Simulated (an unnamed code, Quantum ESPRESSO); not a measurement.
# Gate doping of 1T-SrClI, 1 layer, part 7 of 8

How rigid are the bands of 1T-SrClI, 1 layer under field-effect doping?

Quantum ESPRESSO 7.5; plane-wave DFT, PBE, GBRV ultrasoft pseudopotentials; geometry by the unnamed code with PAW datasets.

So far. Step 21 (Projections on atomic orbitals): The atomic orbitals miss 0.2 % of the occupied states; for empty states the projections can miss much more. Step 21 (Projections on atomic orbitals): On so few k points the sharp peaks and dips of the DOS are largely sampling.

### 22. Ground state, with nosym = True

A sensitivity test on the input.

The input, g1.w0.in:

```
&control
  prefix = 'g1.w0'
  outdir = './out'
  pseudo_dir = './pseudo'
  calculation = 'scf'
  tprnfor = .true.
  tefield = .true.
  dipfield = .true.
  gate = .true.
/
&system
  ibrav = 0
  nat = 3
  ntyp = 3
  ecutwfc = 40
  ecutrho = 200
  occupations = 'smearing'
  smearing = 'fd'
  degauss = 0.004
  edir = 3
  emaxpos = 0.214055
  eopreg = 0.01
  eamp = 0.0
  zgate = 0.226055
  block = .true.
  block_1 = 0.148105
  block_2 = 0.304005
  block_height = 2.0
  tot_charge = 0.0315
  nbnd = 18
  nosym = .true.
/
&electrons
  conv_thr = 1e-07
  mixing_beta = 0.4
  electron_maxstep = 120
  mixing_mode = 'local-TF'
/
ATOMIC_SPECIES
  I   126.9045  i_pbe_v1.uspp.F.UPF
  Sr  87.6200  sr_pbe_v1.uspp.F.UPF
  Cl  35.4500  cl_pbe_v1.4.uspp.F.UPF
CELL_PARAMETERS angstrom
  4.61055372441947 -0.00000000000000 0.00000000000000
  -2.30527686220973 3.99285665086021 0.00000000000000
  0.00000000000000 0.00000000000000 25.65747810350000
ATOMIC_POSITIONS crystal
  I   0.666666666667 0.333333333333 0.437412918899
  Sr  0.000000000000 0.000000000000 0.512189581637
  Cl  0.333333333333 0.666666666667 0.562531502064
K_POINTS automatic
  12 12 1 0 0 0
```

Run with:

```sh
OMP_NUM_THREADS=1 mpirun -n 4 pw.x -nk 4 -in g1.w0.in > g1.w0.out
```

The log of the run:

```text
[banner, memory and clock lines left out]
Program PWSCF v.7.5 starts
[citation notice left out]

[...]
bravais-lattice index     =            0
     lattice parameter (alat)  =       8.7127  a.u.
     unit-cell volume          =    3187.4793 (a.u.)^3
     number of atoms/cell      =            3
     number of atomic types    =            3
     number of electrons       =        23.97
     number of Kohn-Sham states=           18
     kinetic-energy cutoff     =      40.0000  Ry
     charge density cutoff     =     200.0000  Ry
     scf convergence threshold =      1.0E-07
     mixing beta               =       0.4000
     number of iterations used =            8  local-TF  mixing
     Exchange-correlation=  SLA  PW   PBX  PBC
                           (   1   4   3   4   0   0   0)

[...]
PseudoPot. # 1 for I  read from file:
     ./pseudo/i_pbe_v1.uspp.F.UPF
     Pseudo is Ultrasoft + core correction, Zval =  7.0
     Generated by new atomic code, or converted to UPF format
     Using radial grid of  893 points,  6 beta functions with:
                l(1) =   0
                l(2) =   0
                l(3) =   1
                l(4) =   1
                l(5) =   2
                l(6) =   2
     Q(r) pseudized with  8 coefficients,  rinner =    1.500   1.500   1.500
                                                       1.500   1.500

     PseudoPot. # 2 for Sr read from file:
     ./pseudo/sr_pbe_v1.uspp.F.UPF
     Pseudo is Ultrasoft + core correction, Zval = 10.0
     Generated by new atomic code, or converted to UPF format
     Using radial grid of  883 points,  6 beta functions with:
                l(1) =   0
                l(2) =   0
                l(3) =   1
                l(4) =   1
                l(5) =   2
                l(6) =   2
     Q(r) pseudized with  6 coefficients,  rinner =    1.400   1.400   1.400
                                                       1.400   1.400

     PseudoPot. # 3 for Cl read from file:
     ./pseudo/cl_pbe_v1.4.uspp.F.UPF
     Pseudo is Ultrasoft + core correction, Zval =  7.0
     Generated by new atomic code, or converted to UPF format
     Using radial grid of  909 points,  6 beta functions with:
                l(1) =   0
                l(2) =   0
                l(3) =   1
                l(4) =   1
                l(5) =   2
                l(6) =   2
     Q(r) pseudized with  8 coefficients,  rinner =    1.300   1.300   1.300
                                                       1.300   1.300

     atomic species   valence    mass     pseudopotential
     I                 7.00   126.90450     I ( 1.00)
     Sr               10.00    87.62000     Sr( 1.00)
     Cl                7.00    35.45000     Cl( 1.00)

     No symmetry found

[...]
number of k points=    74  Fermi-Dirac smearing, width (Ry)=  0.0040
[...]
Dense  grid:   152229 G-vectors     FFT dimensions: (  40,  40, 225)

     Smooth grid:   109089 G-vectors     FFT dimensions: (  36,  36, 200)

     Adding charged plate to compensate the charge of the system - add_gatefield
     see PRB 89, 245406 (2014), works only for 2D systems perpendicular to z
                                i.e. 3rd lattice vector is (0,0,c)

        prefactor of the potential in [Ha a.u.]:     0.003011
               position of the gate within cell:     0.22606
         ion-gate + gate-gate contribution to the total energy:     1.394756
                         gate-gate contribution:     0.000766

        Adding potential to prevent charge spilling into region of the gate
        Potential is linearly increased and decreased within the first/last eopreg of block_size
        block_size =  0.15590 in units of unit cell length
        block_height =  2.00000 in Ry

     Check: negative core charge=   -0.000001

     Initial potential from superposition of free atoms

     starting charge      23.9662, renormalised to      23.9685

     negative rho (up, down):  7.827E-02 0.000E+00

     Adding external electric field

     Computed dipole along edir(3) :
        Dipole                0.4374 Ry au,          1.1118 Debye
        Dipole field          0.0017 Ry au,

        Potential amp.       -0.1656 Ry
        Total length         48.0008 bohr

     Starting wfcs are   21 randomized atomic wfcs

     Self-consistent Calculation

     iteration #  1     ecut=    40.00 Ry     beta= 0.40
     Davidson diagonalization with overlap
     ethr =  1.00E-02,  avg # of iterations =  4.1

     Threshold (ethr) on eigenvalues was too large:
     Diagonalizing with lowered threshold

     Davidson diagonalization with overlap
     ethr =  5.06E-04,  avg # of iterations =  2.9

     negative rho (up, down):  7.912E-02 0.000E+00

     Adding external electric field

     Computed dipole along edir(3) :
        Dipole                0.4029 Ry au,          1.0240 Debye
        Dipole field          0.0016 Ry au,

        Potential amp.       -0.1525 Ry
        Total length         48.0008 bohr

     total energy              =    -168.37636802 Ry
     estimated scf accuracy    <       0.12147105 Ry

     iteration #  2     ecut=    40.00 Ry     beta= 0.40
[...]
negative rho (up, down):  8.080E-02 0.000E+00

[...]
Dipole                0.2764 Ry au,          0.7026 Debye
[...]
total energy              =    -168.34359270 Ry
     estimated scf accuracy    <       0.07071875 Ry

     iteration #  3     ecut=    40.00 Ry     beta= 0.40
[...]
negative rho (up, down):  7.941E-02 0.000E+00

[...]
Dipole                0.2472 Ry au,          0.6283 Debye
[...]
total energy              =    -168.35936599 Ry
     estimated scf accuracy    <       0.00518581 Ry

     iteration #  4     ecut=    40.00 Ry     beta= 0.40
[...]
c_bands:  1 eigenvalues not converged
     c_bands:  1 eigenvalues not converged
[...]
negative rho (up, down):  7.870E-02 0.000E+00

[...]
Dipole                0.1825 Ry au,          0.4639 Debye
[...]
total energy              =    -168.35958048 Ry
     estimated scf accuracy    <       0.00256399 Ry

     iteration #  5     ecut=    40.00 Ry     beta= 0.40
[...]
c_bands:  1 eigenvalues not converged
     c_bands:  1 eigenvalues not converged
     c_bands:  1 eigenvalues not converged
[...]
negative rho (up, down):  7.920E-02 0.000E+00

[...]
Dipole                0.1734 Ry au,          0.4406 Debye
[...]
total energy              =    -168.35963700 Ry
     estimated scf accuracy    <       0.00133336 Ry

     iteration #  6     ecut=    40.00 Ry     beta= 0.40
[...]
negative rho (up, down):  8.074E-02 0.000E+00

[...]
Dipole                0.1522 Ry au,          0.3869 Debye
[...]
total energy              =    -168.35969589 Ry
     estimated scf accuracy    <       0.00088253 Ry

[...]
iteration # 15     ecut=    40.00 Ry     beta= 0.40
[...]
negative rho (up, down):  8.036E-02 0.000E+00

[...]
Dipole                0.3945 Ry au,          1.0027 Debye
[...]
total energy              =    -168.35943082 Ry
     estimated scf accuracy    <       0.00000107 Ry

     iteration # 16     ecut=    40.00 Ry     beta= 0.40
[...]
negative rho (up, down):  8.023E-02 0.000E+00

[...]
Dipole                0.3944 Ry au,          1.0024 Debye
[...]
total energy              =    -168.35943095 Ry
     estimated scf accuracy    <       0.00000037 Ry

     iteration # 17     ecut=    40.00 Ry     beta= 0.40
[...]
negative rho (up, down):  8.014E-02 0.000E+00

[...]
Dipole                0.3947 Ry au,          1.0033 Debye
[...]
total energy              =    -168.35943106 Ry
     estimated scf accuracy    <       0.00000012 Ry

     iteration # 18     ecut=    40.00 Ry     beta= 0.40
[...]
negative rho (up, down):  8.011E-02 0.000E+00

[...]
Dipole                0.3940 Ry au,          1.0015 Debye
[...]
End of self-consistent calculation

          k = 0.0000 0.0000 0.0000 ( 13591 PWs)   bands (ev):

   -38.1537 -20.2853 -20.1304 -20.1304 -18.0172 -14.8911  -6.6113  -6.5246
    -6.5246  -4.9308  -4.3604  -4.3604   0.0393   0.9822   0.9823   1.1175
     1.5251   1.8167

          k = 0.0000 0.0962 0.0000 ( 13593 PWs)   bands (ev):

   -38.1534 -20.2823 -20.1449 -20.1321 -18.0058 -14.8830  -6.6118  -6.5344
    -6.5194  -4.9122  -4.4725  -4.3866   0.1632   0.8514   1.0608   1.2659
     1.5934   1.8179

[...]
the Fermi energy is    -4.2864 ev

!    total energy              =    -168.35943111 Ry
     estimated scf accuracy    <       0.00000003 Ry
     smearing contrib. (-TS)   =      -0.00045684 Ry
     internal energy E=F+TS    =    -168.35897427 Ry

     The total energy is F=E-TS. E is the sum of the following terms:
     one-electron contribution =    -621.17224027 Ry
     hartree contribution      =     311.58917154 Ry
     xc contribution           =     -76.16628943 Ry
     ewald contribution        =     215.99501593 Ry
     electric field correction =       0.00061212 Ry
     gate field correction     =       1.39475582 Ry

     convergence has been achieved in  18 iterations

     negative rho (up, down):  8.011E-02 0.000E+00

     Forces acting on atoms (cartesian axes, Ry/au):

     atom    1 type  1   force =     0.00000029    0.00000065   -0.00056809
     atom    2 type  2   force =    -0.00000015    0.00000007    0.00049151
     atom    3 type  3   force =    -0.00000014   -0.00000072    0.00007659

     Total force =     0.000755     Total SCF correction =     0.000372
     SCF correction compared to forces is large: reduce conv_thr to get better values

[...]
```

The Fermi energy comes to -4.286 eV against -4.288 eV, on pw.x's own zeros, which move with the slab's dipole; no bands were compared.

[end of part 7 of 8]

[Logs are printed without paths, hosts, clocks, repeated set-up lines and the standing remarks that a program may print on its own settings, such as how far it seeks lower states.]

[Hosts, paths, dates, database ids (printed as entryN), source tags and the programs' standing remarks are cut or masked in the printed files.]

[Maps of the electrostatic potential energy from the unnamed code leave out the sawtooth potential of an applied field or a dipole correction, so their vacuum need not be flat; planar profiles and work functions include it.]
